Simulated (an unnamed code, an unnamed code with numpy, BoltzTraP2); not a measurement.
# Band extrema and thermoelectric coefficients of GeBr2 (invented, CdI2 type), part 3 of 3

How do electrons and holes move in GeBr2 (invented, CdI2 type)? Find the band edges, their curvature and the transport coefficients against doping.

unnamed code; DFT LDA, scalar-relativistic, plane waves, PAW.

So far, gap on the ground-state mesh (eV): step 2 (a first look on a coarse mesh) 1.88; step 3 (rough relaxation) 1.88; step 4 (relaxing the structure) 1.85; step 5 (tight relaxation) 1.85; step 7 (curvature at the band edges) 1.85.

### Step 9. The same bands in BoltzTraP2

A public code on the same bands checks the own sums.

This step: DFT LDA, scalar-relativistic, plane waves, PAW; rigid bands, constant relaxation time (BoltzTraP2 26.3.1).

The run is started by

```console
btp2 -vv -n 2 interpolate -m 5 -e -0.1 -E 0.1 boltztrap.boltztrap
btp2 -vv -n 2 integrate interpolation.bt2 200:900:200
```

Numbers of over 12 decimals in the logs are rounded to 6 here.

The program printed:

```text
[... loader messages cut ...]
INFO    │ successfully loaded a VASP calculation
INFO    │ Fermi energy: 0.194985
INFO    │ Number of independent second-order linear response tensors: 2
INFO    │ Nvalence (before BANDANA) = 28.0
INFO    │ BANDANA output
INFO    │ 8 -0.019236 0.097145 True
INFO    │ 9 -0.000262004 0.097145 True
INFO    │ 10 0.015994 0.097755 True
INFO    │ 11 0.057641 0.108031 True
INFO    │ 12 0.064700 0.112897 True
INFO    │ 13 0.109681 0.160907 True
INFO    │ 14 0.229063 0.324710 True
INFO    │ 15 0.272219 0.324710 True
INFO    │ 16 0.277671 0.343023 True
INFO    │ Nvalence (after BANDANA chops off low and high lying bands) = 12.0
INFO    │ there are 330 irreducible k points in the input
INFO    │ 1650 irreducible k points have been requested
INFO    │ 12 unique rotations
INFO    │ 19800 total k points in the sphere
INFO    │ 1763 irreducible k points have been generated
INFO    │ the interpolation took 0.287 s
INFO    │ about to save the results to <dir>
INFO    │ saving the results took 0.0706 s
INFO    │ successfully loaded a BT2 calculation
INFO    │ Fermi energy: 0.194985
INFO    │ sucessfully loaded interpolation.bt2
INFO    │ rebuilding the bands took 0.379 s
INFO    │ computing the DOS took 0.198 s
INFO    │ smoothing the DOS took 0.000827 s
INFO    │ Temperatures: [200. 400. 600. 800.]
INFO    │ Fermi level from DFT: 0.194985
INFO    │ Refined Fermi level: 0.194978
INFO    │ Intrinsic chemical potential for each T: [0.19497768 0.19497768 0.19497768 0.19497768]
INFO    │ Chemical potentials: [0.00411444 0.00443096 0.00474749 0.00506401 0.00538053 0.00569706
INFO    │  ...
INFO    │ computing the FD moments took 0.438 s
INFO    │ trace output file: interpolation.trace
INFO    │ conductivity/seebeck output file: interpolation.condtens
INFO    │ Hall coefficient output file: interpolation.halltens
INFO    │ JSON output file: interpolation.btj
```

The job ended after 4.8 s (2 threads of Arm Neoverse V2, shared host; peak memory 0.5 GiB).

Resolved: 1.6 or more steps of the interpolation mesh to the thermal or Fermi wavevector, and some 400 points in the thermal shell; interpolated between the rows of .condtens and .halltens to the stated doping; y agrees with x. Transport, by row, the first 40 of 48 rows:

| T (K) | doping (cm^-3, + holes) | mu - E_VBM (eV) | S x (uV/K) | S z (uV/K) | sigma/tau x (1/(Ω m s)) | sigma/tau z (1/(Ω m s)) | kappa_e/tau x (W/(m K s)) | kappa_e/tau z (W/(m K s)) | R_H xyz, B along z (cm³/C) | resolved by the mesh |
| --- | --- | --- | --- | --- | --- | --- | --- | --- | --- | --- |
| 200 | -1.00e21 | 2.419 | -22 | -30.2 | 6.45e19 | 4.41e18 | 2.67e14 | 2.63e13 | -0.00447 | no |
| 200 | -3.00e20 | 2.173 | -34.5 | -8.4 | 2.77e19 | 3.23e18 | 1.03e14 | 1.51e13 | -0.0175 | no |
| 200 | -1.00e20 | 2.033 | -74.1 | -36.5 | 9.65e18 | 1.71e18 | 4.22e13 | 8.61e12 | -0.0607 | no |
| 200 | -3.00e19 | 1.937 | -94.4 | -74.4 | 3.42e18 | 6.49e17 | 1.17e13 | 2.99e12 | -0.193 | no |
| 200 | -1.00e19 | 1.889 | -131.8 | -139.9 | 1.05e18 | 2.40e17 | 5.37e12 | 8.73e11 | -0.662 | no |
| 200 | -1.00e18 | 1.835 | -315.1 | -325.2 | 1.22e17 | 2.43e16 | 3.85e11 | 8.65e10 | -5.8 | no |
| 200 | 1.00e18 | 0.0667 | 659.6 | 570.8 | 1.82e16 | 3.91e16 | 8.60e10 | 1.81e11 | 6.89 | yes |
| 200 | 1.00e19 | 0.0261 | 461.7 | 377.7 | 1.86e17 | 3.85e17 | 8.68e11 | 1.75e12 | 0.68 | yes |
| 200 | 3.00e19 | 0.0055 | 368 | 291.7 | 5.82e17 | 1.13e18 | 2.63e12 | 4.99e12 | 0.222 | yes |
| 200 | 1.00e20 | -0.0201 | 267 | 205.9 | 2.14e18 | 3.57e18 | 8.91e12 | 1.53e13 | 0.063 | no |
| 200 | 3.00e20 | -0.0493 | 176.5 | 142.3 | 7.26e18 | 9.62e18 | 2.84e13 | 3.96e13 | 0.0191 | no |
| 200 | 1.00e21 | -0.0977 | 90.2 | 71 | 2.60e19 | 2.78e19 | 1.14e14 | 1.20e14 | 0.00478 | no |
| 400 | -1.00e21 | 2.41 | -29.3 | -75.2 | 5.98e19 | 5.17e18 | 5.92e14 | 7.65e13 | -0.00454 | yes |
| 400 | -3.00e20 | 2.165 | -52.7 | -20.5 | 2.45e19 | 3.08e18 | 2.21e14 | 2.67e13 | -0.0193 | no |
| 400 | -1.00e20 | 2.023 | -87.7 | -66.3 | 9.41e18 | 1.65e18 | 8.41e13 | 1.36e13 | -0.0612 | no |
| 400 | -3.00e19 | 1.923 | -145.8 | -133.6 | 3.08e18 | 6.07e17 | 2.52e13 | 4.56e12 | -0.207 | no |
| 400 | -1.00e19 | 1.865 | -224.5 | -214.2 | 1.05e18 | 2.17e17 | 8.43e12 | 1.51e12 | -0.628 | no |
| 400 | -1.00e18 | 1.776 | -412.4 | -406.8 | 1.08e17 | 2.23e16 | 8.37e11 | 1.48e11 | -6.21 | no |
| 400 | 1.00e18 | 0.1843 | 740.7 | 693.7 | 2.39e16 | 3.05e16 | 1.77e11 | 2.13e11 | 4.89 | yes |
| 400 | 1.00e19 | 0.1046 | 542.3 | 495.9 | 2.39e17 | 3.04e17 | 1.78e12 | 2.13e12 | 0.488 | yes |
| 400 | 3.00e19 | 0.066 | 447.8 | 402.5 | 7.21e17 | 9.07e17 | 5.37e12 | 6.33e12 | 0.162 | yes |
| 400 | 1.00e20 | 0.022 | 344.4 | 302.6 | 2.44e18 | 2.97e18 | 1.82e13 | 2.06e13 | 0.0475 | yes |
| 400 | 3.00e20 | -0.0226 | 251.2 | 216.1 | 7.52e18 | 8.52e18 | 5.64e13 | 5.93e13 | 0.015 | yes |
| 400 | 1.00e21 | -0.085 | 155.8 | 129.6 | 2.58e19 | 2.56e19 | 2.04e14 | 1.87e14 | 0.00372 | yes |
| 600 | -1.00e21 | 2.399 | -43.7 | -113 | 5.89e19 | 6.14e18 | 8.85e14 | 1.43e14 | -0.00447 | yes |
| 600 | -3.00e20 | 2.155 | -74.8 | -40 | 2.37e19 | 2.92e18 | 3.22e14 | 4.02e13 | -0.0194 | yes |
| 600 | -1.00e20 | 2.009 | -121.6 | -94.2 | 9.10e18 | 1.52e18 | 1.19e14 | 1.65e13 | -0.0612 | no |
| 600 | -3.00e19 | 1.9 | -196.4 | -175.4 | 2.93e18 | 5.47e17 | 3.62e13 | 5.47e12 | -0.208 | yes |
| 600 | -1.00e19 | 1.827 | -280.7 | -262.1 | 1.00e18 | 1.94e17 | 1.20e13 | 1.85e12 | -0.625 | yes |
| 600 | -1.00e18 | 1.701 | -473.7 | -456.9 | 1.02e17 | 1.99e16 | 1.20e12 | 1.85e11 | -6.25 | yes |
| 600 | 1.00e18 | 0.3185 | 786.2 | 749.1 | 2.48e16 | 2.61e16 | 2.49e11 | 2.38e11 | 3.5 | yes |
| 600 | 1.00e19 | 0.1992 | 587.9 | 550.9 | 2.48e17 | 2.61e17 | 2.50e12 | 2.38e12 | 0.349 | yes |
| 600 | 3.00e19 | 0.1419 | 493.3 | 456.7 | 7.46e17 | 7.79e17 | 7.52e12 | 7.12e12 | 0.116 | yes |
| 600 | 1.00e20 | 0.0778 | 389.9 | 354.3 | 2.50e18 | 2.57e18 | 2.52e13 | 2.36e13 | 0.0341 | yes |
| 600 | 3.00e20 | 0.0159 | 296.2 | 263.1 | 7.54e18 | 7.51e18 | 7.65e13 | 6.94e13 | 0.0108 | yes |
| 600 | 1.00e21 | -0.0632 | 196.9 | 168.7 | 2.53e19 | 2.32e19 | 2.61e14 | 2.22e14 | 0.0026 | yes |
| 800 | -1.00e21 | 2.385 | -60.1 | -142.3 | 5.80e19 | 7.12e18 | 1.14e15 | 2.19e14 | -0.0044 | yes |
| 800 | -3.00e20 | 2.142 | -97.5 | -71.7 | 2.30e19 | 2.81e18 | 4.08e14 | 6.41e13 | -0.0193 | yes |
| 800 | -1.00e20 | 1.988 | -154.1 | -123 | 8.73e18 | 1.37e18 | 1.48e14 | 2.11e13 | -0.061 | no |
| 800 | -3.00e19 | 1.868 | -237.2 | -209.4 | 2.79e18 | 4.86e17 | 4.55e13 | 6.50e12 | -0.207 | yes |

Where its mesh resolves the carriers it lies within 2 µV/K of the own sums, in the mean over directions.

### Step 10. Transport again, with the gap or the interpolation changed

Another number of star functions tests whether the interpolation has settled.

This step: DFT LDA, scalar-relativistic, plane waves, PAW (unnamed code with numpy post-processing).

Numbers from this step:

```yaml
electron_density_of_states_mass_at_300_k: 0.401 m_e, all valleys; rough where light
```

Mean of the diagonal. Table of Seebeck coefficient by n-type doping:

| n-type doping (cm^-3) | 300 K (μV/K) | 600 K (μV/K) | 900 K (μV/K) |
| --- | --- | --- | --- |
| 1.0e17 | -570 | -667 | -728 |
| 1.0e18 | -373 | -469 | -530 |
| 3.0e18 | -281 | -375 | -436 |
| 1.0e19 | -187 | -275 | -334 |
| 3.0e19 | - | -190 | -245 |
| 1.0e20 | -59.2 | -112 | -159 |
| 3.0e20 | -31.3 | -63.1 | -103 |
| 1.0e21 | -30.6 | -66.8 | -97.2 |

Mean of the diagonal. The Seebeck coefficient by p-type doping:

| p-type doping (cm^-3) | 300 K (μV/K) | 600 K (μV/K) | 900 K (μV/K) |
| --- | --- | --- | --- |
| 1.0e17 | 886 | 972 | 1012 |
| 1.0e18 | 688 | 774 | 815 |
| 3.0e18 | 593 | 679 | 720 |
| 1.0e19 | 490 | 576 | 617 |
| 3.0e19 | 396 | 481 | 522 |
| 1.0e20 | 296 | 378 | 418 |
| 3.0e20 | 207 | 285 | 324 |
| 1.0e21 | 119 | 187 | 223 |

Settings: bands on 18×18×10 points, 764 star functions (2 a point), sums on 72×72×40; no shift of the gap.

For p-type 1e18 cm⁻³ at 900 K the Seebeck coefficient goes from 815 to 815 µV/K.

### Step 11. What came out

* gap: 1.855 eV, direct
* valence-band maximum: A
* conduction-band minimum: A
* electron masses (mₑ): 0.234, 0.234, 0.975
* hole masses (mₑ): 0.491, 4.23, 4.23
* Seebeck coefficient at 300 K, n-type 1e19 cm⁻³ (x, y, z): -190, -190, -182 µV/K
* Seebeck coefficient at 300 K, p-type 1e19 cm⁻³ (x, y, z): 510, 510, 451 µV/K

In words: GeBr2 (invented, CdI2 type) has a direct gap of 1.85 eV at this level, from A to A, with conductivity masses of 0.31 mₑ (from the curvature) for electrons and 1.2 mₑ for holes. The conduction valley is strongly anisotropic: its heaviest mass is 4.2 times its lightest. At 1e20 cm⁻³ and 300 K the power factor over τ is larger for holes, by a factor of 8.5; equal relaxation times are assumed, which favours heavy bands. BoltzTraP2 and the finer own interpolation differ by 0 µV/K in the median over 11 shared points, 1 at most. Between 1e17 and 1e18 cm⁻³ the Seebeck coefficient of holes falls by 198 µV/K, the (k/e) ln 10 = 198 µV/K a decade of a non-degenerate gas. Semilocal functionals usually give gaps that are too small, and light masses that are too light along with them. Spin–orbit coupling is left out, which can shift and split bands of the heavier elements. The structure was built on a prototype and is not known to exist; its stability against other structures was not tested. If the crystal is layered, the relaxed spacing and all that follows from it lack the dispersion forces that bind the layers.

[Launcher and loader lines and one remark on files are left out of these logs.]

[Logs are printed without paths, hosts, clocks, repeated set-up lines and the standing remarks that a program may print on its own settings, such as how far it seeks lower states.]

[Hosts, paths, dates, database ids (printed as entryN), source tags and the programs' standing remarks are cut or masked in the printed files.]
